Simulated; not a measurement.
# Is the response still linear at 0.35 V/Å? Cl-GeGe-Cl chair 3 layers, AA

The dipole of a slab grows in proportion to a weak field along its normal. Does the weak-field slope carry to a strong field?

How it was computed: unnamed code, plane waves with PAW datasets (the program's set soft_2), PBE-D3(BJ); atoms held at their relaxed places, 18 Å of vacuum, dipole correction, cell area 14.89 Å², 12×12 k-points, smearing 0.02585 eV. Without field the slab has a gap of 0.14 eV.

```tsv
run	field (V/Å)	dipole (e·Å)
run 1	−0.10	−0.16585
run 2	0.00	0.00000
run 3	0.10	0.16585
run 4	0.35	?
```

Q: Estimate the withheld value from the rows shown.

A least-squares line through the 3 rows shown has slope 1.658500 and intercept 0.000000; no row lies more than 0.00001 e·Å off it. A perfect conductor with that slope would be 180.95 × 1.65850 / 14.89 = 20.15 Å thick. At 0.35 it gives 1.658500 × 0.35 + 0.000000 = 0.58047 e·Å, beyond the rows fitted. Rounding and scatter of the rows alone allow about ±0.00002 e·Å there.

The run itself gives 0.56980 e·Å: a miss of −0.01067 e·Å. That is 1.8 % of the induced dipole, a small departure from the straight line; meanwhile the gap has gone from 0.14 eV to under 0.05 eV.

Caveats: Ions are held, so this is the electronic response. Of the series that stay linear within 1 %, this collection keeps about one in seven, and it keeps all that bend. With a small gap or none the response hangs on mesh and smearing, which were not varied here.

Measured cost of this study's runs, whether or not they are used above (GeCl, 12 atoms, k-mesh 12×12×1, cutoff 420 eV), all on 4 threads of Arm Neoverse V1, shared host:

| run | level | runs | wall time |
| --- | --- | --- | --- |
| cell relaxation | PBE-D3(BJ) | 1 | 4.6 min |
| SCF, bands and DOS | PBE-D3(BJ) | 2 | 1.8 to 1.9 min each |
| SCF and bands | PBE-D3(BJ) | 4 | 74 to 77 s each |
| SCF and bands | PBE, spin-orbit | 2 | 9 to 9.4 min each |

[Logs are printed without paths, hosts, clocks, repeated set-up lines and the standing remarks that a program may print on its own settings, such as how far it seeks lower states.]
